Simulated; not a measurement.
# Fe/AlN/Fe: point defects in the barrier, part 8 of 11

The clean Fe/AlN/Fe junction against two with a defect, one in every cell. Both electrodes are Fe bcc(001) sqrt2 x sqrt2; the barrier is AlN rock salt(001) sqrt2 x sqrt2 (non-polar). In the first transport cell, after relaxation, the nearest pair of electrode and barrier is Fe–N at 2.54 Å, at a slant, at the lower face and Fe–N at 2.54 Å, at a slant, at the upper one. The defect repeats every 4.1 Å in its plane, so the defects form a dense ordered sheet. All share a net of side 4.07 Å, which strains the lower electrode by +1.7 % and the barrier by +0.0 %, against typed lattice constants near PBE's. The first steps treat the bulk electrodes alone.

PBE DFT, plane waves, PAW files (the session's first sound run).

So far. Step 7 (Relaxing the interfaces, 31 atoms, inserted N vacancy …): The largest force component on a free atom ends at 0.029 eV/Å. The work functions of the outer faces are 3.83 and 3.90 eV. Step 8 (Transmission over a wide range of energy, inserted N …): At the Fermi level the transmission is 0.021 (up) and 0.0034 (down), as a zone mean for one spin on this coarse mesh. At the Fermi level the layers of this cell's barrier hold from 0.024 to 0.11 states an eV and atom.

### 9. Conductance, inserted N vacancy in the middle, gap between the electrodes 10.71 Å

Level of this step: PBE DFT, plane waves, PAW files; ballistic transmission by layer matching between semi-infinite leads.

The conductance of the changed junction, on the mesh and energies of the first conductance run.

The input, input.yaml:

```yaml
crystal:
  lattice:
    - [4.07, 0.0, 0.0]
    - [0.0, 4.07, 0.0]
    - [0.0, 0.0, 58.102972316]
  atoms:
    - { symbol: Fe, position: [0.98840703, 0.01159297, 0.1204757643], spin: 2.4 }
    - { symbol: Fe, position: [0.48840703, 0.51159297, 0.1204757643], spin: 2.4 }
    - { symbol: Fe, position: [0.48840703, 0.01159297, 0.1444411399], spin: 2.4 }
    - { symbol: Fe, position: [0.98840703, 0.51159297, 0.1444411399], spin: 2.4 }
    - { symbol: Fe, position: [0.98840703, 0.01159297, 0.1684065155], spin: 2.4 }
    - { symbol: Fe, position: [0.48840703, 0.51159297, 0.1684065155], spin: 2.4 }
    - { symbol: Fe, position: [0.48840703, 0.01159297, 0.1923718911], spin: 2.4 }
    - { symbol: Fe, position: [0.98840703, 0.51159297, 0.1923718911], spin: 2.4 }
    - { symbol: Fe, position: [0.98840703, 0.01159297, 0.2163372666], spin: 2.4 }
    - { symbol: Fe, position: [0.48840703, 0.51159297, 0.2163372666], spin: 2.4 }
    - { symbol: Fe, position: [0.48840703, 0.01159297, 0.2403026422], spin: 2.4 }
    - { symbol: Fe, position: [0.98840703, 0.51159297, 0.2403026422], spin: 2.4 }
    - { symbol: Fe, position: [0.98840703, 0.01159297, 0.2642680178], spin: 2.4 }
    - { symbol: Fe, position: [0.48840703, 0.51159297, 0.2642680178], spin: 2.4 }
    - { symbol: Fe, position: [0.48840703, 0.01159297, 0.2882333933], spin: 2.4 }
    - { symbol: Fe, position: [0.98840703, 0.51159297, 0.2882333933], spin: 2.4 }
    - { symbol: Fe, position: [0.98840703, 0.01159297, 0.3121987689], spin: 2.4 }
    - { symbol: Fe, position: [0.48840703, 0.51159297, 0.3121987689], spin: 2.4 }
    - { symbol: Fe, position: [0.48840703, 0.01159297, 0.3361641445], spin: 2.4 }
    - { symbol: Fe, position: [0.98840703, 0.51159297, 0.3361641445], spin: 2.4 }
    - { symbol: Fe, position: [0.98840703, 0.01159297, 0.3601295201], spin: 2.4 }
    - { symbol: Fe, position: [0.48840703, 0.51159297, 0.3601295201], spin: 2.4 }
    - { symbol: Fe, position: [0.48840703, 0.01159297, 0.3840948956], spin: 2.4 }
    - { symbol: Fe, position: [0.98840703, 0.51159297, 0.3840948956], spin: 2.4 }
    - { symbol: Fe, position: [0.96815404, 0.96815404, 0.4084112114], spin: 2.4 }
    - { symbol: Fe, position: [0.53184596, 0.53184596, 0.4084112114], spin: 2.4 }
    - { symbol: "N", position: [0.25, 0.25, 0.4473450728] }
    - { symbol: "N", position: [0.75, 0.75, 0.4459930029] }
    - { symbol: Al, position: [0.75, 0.25, 0.4455997198] }
    - { symbol: Al, position: [0.25, 0.75, 0.4455997198] }
    - { symbol: "N", position: [0.75, 0.25, 0.4823039984] }
    - { symbol: "N", position: [0.25, 0.75, 0.4823039984] }
    - { symbol: Al, position: [0.25, 0.25, 0.4809939777] }
    - { symbol: Al, position: [0.75, 0.75, 0.4812866283] }
    - { symbol: "N", position: [0.75, 0.75, 0.5162687873] }
    - { symbol: Al, position: [0.75, 0.25, 0.5168807259] }
    - { symbol: Al, position: [0.25, 0.75, 0.5168807259] }
    - { symbol: "N", position: [0.75, 0.25, 0.5505237846] }
    - { symbol: "N", position: [0.25, 0.75, 0.5505237846] }
    - { symbol: Al, position: [0.25, 0.25, 0.555926838] }
    - { symbol: Al, position: [0.75, 0.75, 0.5527160894] }
    - { symbol: Fe, position: [0.99600082, 0.50399918, 0.5926968439], spin: 2.4 }
    - { symbol: Fe, position: [0.50399918, 0.99600082, 0.5926968439], spin: 2.4 }
    - { symbol: Fe, position: [0.5, 0.5, 0.6159051044], spin: 2.4 }
    - { symbol: Fe, position: [0.0, 0.0, 0.6159051044], spin: 2.4 }
    - { symbol: Fe, position: [0.0, 0.5, 0.6398704799], spin: 2.4 }
    - { symbol: Fe, position: [0.5, 0.0, 0.6398704799], spin: 2.4 }
    - { symbol: Fe, position: [0.5, 0.5, 0.6638358555], spin: 2.4 }
    - { symbol: Fe, position: [0.0, 0.0, 0.6638358555], spin: 2.4 }
    - { symbol: Fe, position: [0.0, 0.5, 0.6878012311], spin: 2.4 }
    - { symbol: Fe, position: [0.5, 0.0, 0.6878012311], spin: 2.4 }
    - { symbol: Fe, position: [0.5, 0.5, 0.7117666067], spin: 2.4 }
    - { symbol: Fe, position: [0.0, 0.0, 0.7117666067], spin: 2.4 }
    - { symbol: Fe, position: [0.0, 0.5, 0.7357319822], spin: 2.4 }
    - { symbol: Fe, position: [0.5, 0.0, 0.7357319822], spin: 2.4 }
    - { symbol: Fe, position: [0.5, 0.5, 0.7596973578], spin: 2.4 }
    - { symbol: Fe, position: [0.0, 0.0, 0.7596973578], spin: 2.4 }
    - { symbol: Fe, position: [0.0, 0.5, 0.7836627334], spin: 2.4 }
    - { symbol: Fe, position: [0.5, 0.0, 0.7836627334], spin: 2.4 }
    - { symbol: Fe, position: [0.5, 0.5, 0.8076281089], spin: 2.4 }
    - { symbol: Fe, position: [0.0, 0.0, 0.8076281089], spin: 2.4 }
    - { symbol: Fe, position: [0.0, 0.5, 0.8315934845], spin: 2.4 }
    - { symbol: Fe, position: [0.5, 0.0, 0.8315934845], spin: 2.4 }
    - { symbol: Fe, position: [0.5, 0.5, 0.8555588601], spin: 2.4 }
    - { symbol: Fe, position: [0.0, 0.0, 0.8555588601], spin: 2.4 }
    - { symbol: Fe, position: [0.0, 0.5, 0.8795242357], spin: 2.4 }
    - { symbol: Fe, position: [0.5, 0.0, 0.8795242357], spin: 2.4 }
magnetization:
  spin_polarized: true
kpoints:
  mp_grid: { grid: [8, 8, 1] }
scf:
  occupations: { method: fermi_dirac, width: 0.1 }
  max_iter: 150
hamiltonian:
  xc: pbe
output:
  transmission:
    kmesh: [16, 16]
    e_range: [-0.26, 0.27]
    de: 0.0375
    leads: [[10, 12], [53, 55]]
```

Launch:

```console
$ dft run input.yaml --threads 8 --pin off --max-ram 40960MiB --backend cuda --events-out ev --progress --plain --runs-dir out --max-vram 78GiB
```

Numbers of over 12 decimals in the logs are rounded to 6 here.

Log:

```text
[...]
Crystal: 67 atoms, lattice volume = 962.470 Å³
Basis set: ecut = 420 eV, 18843 PW (Γ)
Bands: 610, of which v1, the nominal top of the filled ones, is band 446 counted from 1 (445 counted from 0)
Symmetry: 2 space group operations
[...]
k-points: 21 of 64 (time reversal used)
[...]
Starting moments: Σ|m| = 124.8 μB on 52 of 67 sites
[...]
SCF iter   1: F=—  HF=-239987.170737 eV  |F-HF|=—  |Δ(HF+E_count)|=         —  Δρ=7.58e-2 (↑5.40e-2 ↓7.58e-2)  dr2=2.40e2  dr2_m=1.34e1  M=117.898 μB ∫|m|=119.552 μB  β_m=0.30  ethr=3.10e-3  ⟨swp⟩=7.0  Hψ=104932  notcnv=0  defer=1230
[...]
SCF iter   6: F=—  HF=-239977.900508 eV  |F-HF|=—  |Δ(HF+E_count)|=   1.80e-1  Δρ=2.60e-3 (↑2.60e-3 ↓1.16e-3)  dr2=6.63e-2  dr2_m=2.50e-2  M=120.340 μB ∫|m|=126.762 μB  β_m=0.70  ethr=4.54e-5  ⟨swp⟩=2.1  Hψ=40868  notcnv=0  defer=3025
[...]
SCF iter  14: F=—  HF=-239977.907772 eV  |F-HF|=—  |Δ(HF+E_count)|=   1.37e-6  Δρ=6.62e-6 (↑6.62e-6 ↓3.90e-6)  dr2=6.50e-7  dr2_m=1.15e-7  M=120.257 μB ∫|m|=126.895 μB  β_m=0.49  ethr=3.09e-10  ⟨swp⟩=2.6  Hψ=38845  notcnv=0  defer=3035
SCF iter  15: F=—  HF=-239977.907772 eV  |F-HF|=—  |Δ(HF+E_count)|=   1.17e-7  Δρ=1.71e-6 (↑1.71e-6 ↓1.46e-6)  dr2=9.82e-8  dr2_m=1.35e-8  M=120.257 μB ∫|m|=126.895 μB  β_m=0.49  ethr=7.30e-11  ⟨swp⟩=3.2  Hψ=46631  notcnv=0  defer=3035
[...]
SCF 1 converged in 16 iterations: F = -239977.907772 eV  dr2 = 6.09e-8
[...]
SCF converged after 16 iterations
[...]
--- Transmission ---
  basis      : 145 plane waves across, 44 finite elements along
  points     : 73, standing for a mesh of 16 x 16
  on the GPU : 73 up, 73 down of these points
[...]
filled         : 12.2 meV over the level at which it is neutral
    channels       : 4.117188e0 up, 1.820312e0 down
[...]
filled         : 8.5 meV over the level at which it is neutral
    channels       : 4.148438e0 up, 1.820312e0 down
[...]
junction   : crystal 0 to crystal 1, 14.66 to 42.05 Å
    transmission   : 2.422518e-2 up, 3.344606e-3 down
[...]
resistance     : 1.5455e-1 Ω µm² beyond half of each lead's own
```

It took 4.5 min on 1 × NVIDIA GB200 with 8 threads of Arm Neoverse V2, shared host; peak memory 2.9 GiB.

This step gave:

| Quantity | Value |
| --- | --- |
| transmission at the Fermi level, spin up | 0.02423 |
| transmission at the Fermi level, spin down | 0.003345 |
| junction conductance | 6.44e12 S/m² |
| error estimates by source, in the log's order | 0.8, 19.3, 18.8, 27, 0.6 % |
| resistance-area product beyond the leads | 0.1545 Ω um² |

Each spin. Transmission, zone mean against energy, zero at the Fermi level:

```
energy (eV)  transmission, up  transmission, down
     -0.260            0.0267              0.0129
     -0.223            0.0248               0.013
     -0.185            0.0235              0.0175
     -0.147            0.0230              0.0121
     -0.110            0.0240             0.00688
     -0.072            0.0232             0.00438
     -0.035            0.0225             0.00449
      0.003            0.0242             0.00334
      0.040            0.0231             0.00308
      0.077            0.0220             0.00295
      0.115            0.0218             0.00256
      0.152            0.0203             0.00281
      0.190            0.0203             0.00218
      0.228            0.0193             0.00198
      0.265            0.0192             0.00237
```

Each spin. Table of open channels, zone mean by energy, zero at the Fermi level:

```csv
energy (eV),"lower lead, up","upper lead, up","lower lead, down","upper lead, down"
-0.260,4.57,4.59,2.38,2.37
-0.223,4.41,4.45,2.23,2.21
-0.185,4.51,4.41,2.15,2.15
-0.147,4.51,4.51,2.07,2.07
-0.110,4.20,4.30,1.88,1.85
-0.072,4.26,4.32,1.79,1.82
-0.035,4.26,4.26,1.79,1.79
0.003,4.12,4.15,1.82,1.82
0.040,3.98,4.02,1.85,1.88
0.077,3.94,3.91,1.98,2.01
0.115,3.47,3.53,1.88,1.88
0.152,3.20,3.23,1.83,1.84
0.190,2.92,2.93,1.79,1.79
0.228,2.57,2.59,1.74,1.80
0.265,2.41,2.49,1.91,1.96
```

Transmission over k1 and k2. At 0.0025 eV from the Fermi level, spin up.

Ten even steps from '_' (0.000) to '@' (0.315):
```
______________________________::
________________________________
________________________________
________________________________
________________________________
____________..**====____________
____________****%%++==__________
____________==%%@@%%==__________
____________==++%%****__________
______________====**..__________
________________________________
________________________________
________________________________
________________________________
__::____________________________
________________________________
```
Columns: k1 (b1) from -0.5 to 0.438; rows upwards: k2 (b2) from -0.5 to 0.438.

Transmission over k1 and k2. At 0.0025 eV from the Fermi level, spin dn.

log10 of the mean of each cell. Values, 12 rows by 16 columns:
```
-2.0 -1.9 -2.0 -5.0 -4.9 -4.9 -4.3 -4.0 -3.3 -3.0 -3.1 -3.4 -3.0 -3.7 -2.5 -2.3
-2.4 -2.2 -4.1 -4.6 -4.6 -4.6 -4.1 -3.4 -3.1 -3.1 -3.0 -4.3 -3.7 -4.3 -4.3 -2.7
-2.7 -5.2 -4.5 -4.7 -5.2 -5.0 -4.5 -4.0 -3.6 -2.7 -3.1 -3.9 -4.6 -4.3 -3.5 -3.0
-2.1 -4.7 -4.6 -4.3 -5.9 -4.3 -4.0 -3.5 -2.6 -1.9 -2.5 -3.0 -3.5 -3.8 -3.3 -3.3
-2.6 -4.6 -3.7 -3.6 -5.5 -3.7 -3.8 -2.6 -1.5 -1.8 -2.5 -2.0 -2.8 -3.6 -2.8 -3.2
-3.4 -3.6 -3.1 -3.4 -3.8 -2.7 -2.8 -1.3 -1.0 -1.3 -2.5 -2.2 -3.1 -3.4 -2.9 -3.3
-2.8 -3.1 -2.8 -3.6 -2.7 -1.9 -2.3 -1.7 -1.3 -2.4 -3.7 -3.6 -5.3 -3.5 -3.5 -4.9
-2.2 -3.3 -3.0 -3.6 -3.3 -2.7 -2.7 -2.0 -2.6 -3.6 -4.0 -4.2 -6.0 -4.1 -4.4 -4.5
-2.4 -3.0 -3.5 -4.2 -4.4 -3.9 -2.8 -2.3 -3.1 -4.1 -4.6 -4.9 -5.9 -4.6 -4.6 -5.0
-2.7 -3.0 -4.1 -4.6 -3.9 -4.2 -3.1 -3.3 -3.2 -3.4 -4.0 -4.5 -4.7 -4.7 -4.2 -2.5
-2.1 -2.3 -2.7 -3.8 -3.1 -3.6 -3.0 -2.9 -3.2 -3.7 -4.3 -4.8 -4.7 -4.7 -2.2 -1.9
-1.9 -2.1 -2.2 -3.6 -2.7 -2.2 -2.5 -3.1 -3.6 -3.2 -2.5 -2.2 -2.7 -3.7 -2.0 -2.0
```
Columns: k1 (b1) from -0.5 to 0.438; rows upwards: k2 (b2) from -0.5 to 0.438.

G = 6.4e12 S/m² (1/G = 0.155 Ω µm²), 2.9 times the clean junction. The largest error estimate is 27 %, from the leads' potential steps. In the worse lead the potential repeats within 62 meV, which the program flags as too much for a lead, so G carries that doubt.

(Part 8 of 11 ends here.)

[Logs are printed without paths, hosts, clocks, repeated set-up lines and the standing remarks that a program may print on its own settings, such as how far it seeks lower states.]

[Hosts, paths, dates, database ids (printed as entryN), source tags and the programs' standing remarks are cut or masked in the printed files.]
